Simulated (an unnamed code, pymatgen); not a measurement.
# Powder pattern of Ni₃GeH

Space group Pm-3m (no. 221), a = 3.5863 Å.

```
site  atom    x    y    z
  1b    Ge  1/2  1/2  1/2
  3d    Ni    0    0  1/2
  1a     H    0    0    0
```

The structure is made up (other elements in a known structure type) and was relaxed with DFT (PBEsol) in that symmetry; it need not be stable.

Q: Which lines appear with Cu Kα1 X-rays, λ = 1.54056 Å between 0° and 90°, and how strong are they (lines of intensity 1 or more; isotropic B of 0.91 Å² (Ge), 0.89 Å² (Ni) and 1.46 Å² (H))?

```tsv
2θ (°)	d (Å)	I	hkl
43.681	2.0705	100.0	111
50.881	1.7931	45.9	200
74.819	1.2679	23.4	220
```

The strongest lines are 111 at 43.68°, 200 at 50.88° and 220 at 74.82°. These are simulated lines (pymatgen; kinematic powder X-ray diffraction, neutral independent atoms without anomalous dispersion, Lorentz-polarisation factor of an unpolarised beam without monochromator).

Intensity goes as |F|² × multiplicity × Lorentz-polarisation factor, with F = Σ f exp(−B s²) × Σ exp 2πi(hx + ky + lz) over the elements, s = sin θ/λ (f in electrons):

| hkl | s (Å⁻¹) | Ge: f·T × phase sum | Ni: f·T × phase sum | H: f·T × phase sum | abs F | m | LP | I |
| --- | --- | --- | --- | --- | --- | --- | --- | --- |
| 111 | 0.241 | 22.83 × (-1.00) | 19.63 × (-3.00) | 0.34 × (1.00) | 81.4 | 8 | 11.9 | 100.0 |
| 220 | 0.394 | 16.70 × (1.00) | 13.73 × (3.00) | 0.11 × (1.00) | 58.0 | 12 | 3.6 | 23.4 |
| 200 | 0.279 | 21.23 × (1.00) | 18.08 × (3.00) | 0.26 × (1.00) | 75.7 | 6 | 8.4 | 45.9 |

For 111, |F| is 99 % of what all atoms in phase would give; for 220 it is 100 %.

Predict the lines for neutrons of λ = 2.41 Å, 0° to 90° (lines of intensity 1 or more), with isotropic B of 0.86 Å² (Ge), 0.73 Å² (Ni) and 1.31 Å² (H).

| 2θ (°) | d (Å) | I | hkl |
| --- | --- | --- | --- |
| 56.742 | 2.5359 | 4.0 | 110 |
| 71.179 | 2.0705 | 100.0 | 111 |
| 84.445 | 1.7931 | 41.5 | 200 |

The strongest lines are 111 at 71.18°, 200 at 84.44° and 110 at 56.74°. Calculated with pymatgen: kinematic powder neutron diffraction, constant wavelength, bound coherent scattering lengths of natural elements, Lorentz factor 1/(sin² θ cos θ), nuclear scattering alone.

Intensity goes as |F|² × multiplicity × Lorentz factor, with F = Σ b exp(−B s²) × Σ exp 2πi(hx + ky + lz) over the elements, s = sin θ/λ (b in fm):

| hkl | s (Å⁻¹) | Ge: b·T × phase sum | Ni: b·T × phase sum | H: b·T × phase sum | abs F | m | L | I |
| --- | --- | --- | --- | --- | --- | --- | --- | --- |
| 111 | 0.241 | 7.78 × (-1.00) | 9.87 × (-3.00) | -3.46 × (1.00) | 40.9 | 8 | 3.6 | 100.0 |
| 110 | 0.197 | 7.92 × (1.00) | 10.01 × (-1.00) | -3.55 × (1.00) | 5.6 | 12 | 5.0 | 4.0 |
| 200 | 0.279 | 7.66 × (1.00) | 9.73 × (3.00) | -3.38 × (1.00) | 33.5 | 6 | 3.0 | 41.5 |

For 111, |F| is 100 % of what all atoms in phase would give; for 110 it is 14 %.

Scattering powers: Ge Z = 32, b = 8.185 fm, Ni Z = 28, b = 10.3 fm and H Z = 1, b = -3.739 fm. H scatters neutrons with a negative length.

Natural hydrogen adds a large incoherent background, which is why such samples are usually deuterated.

What the underlying runs cost (Ni3GeH), all on 4 threads of Arm Neoverse V1, shared host:

| program | run | level | atoms | k-mesh | cutoff | wall time |
| --- | --- | --- | --- | --- | --- | --- |
| pymatgen | X-ray powder pattern | – | – | – | – | 1.5 s |
| pymatgen | neutron powder pattern | – | – | – | – | 1.5 s |
| unnamed code | cell relaxation | PBEsol, spin-polarised | 5 | 7×7×7 | 420 eV | 10 s |

[Logs are printed without paths, hosts, clocks, repeated set-up lines and the standing remarks that a program may print on its own settings, such as how far it seeks lower states.]

[A formula made up here can match a known compound.]
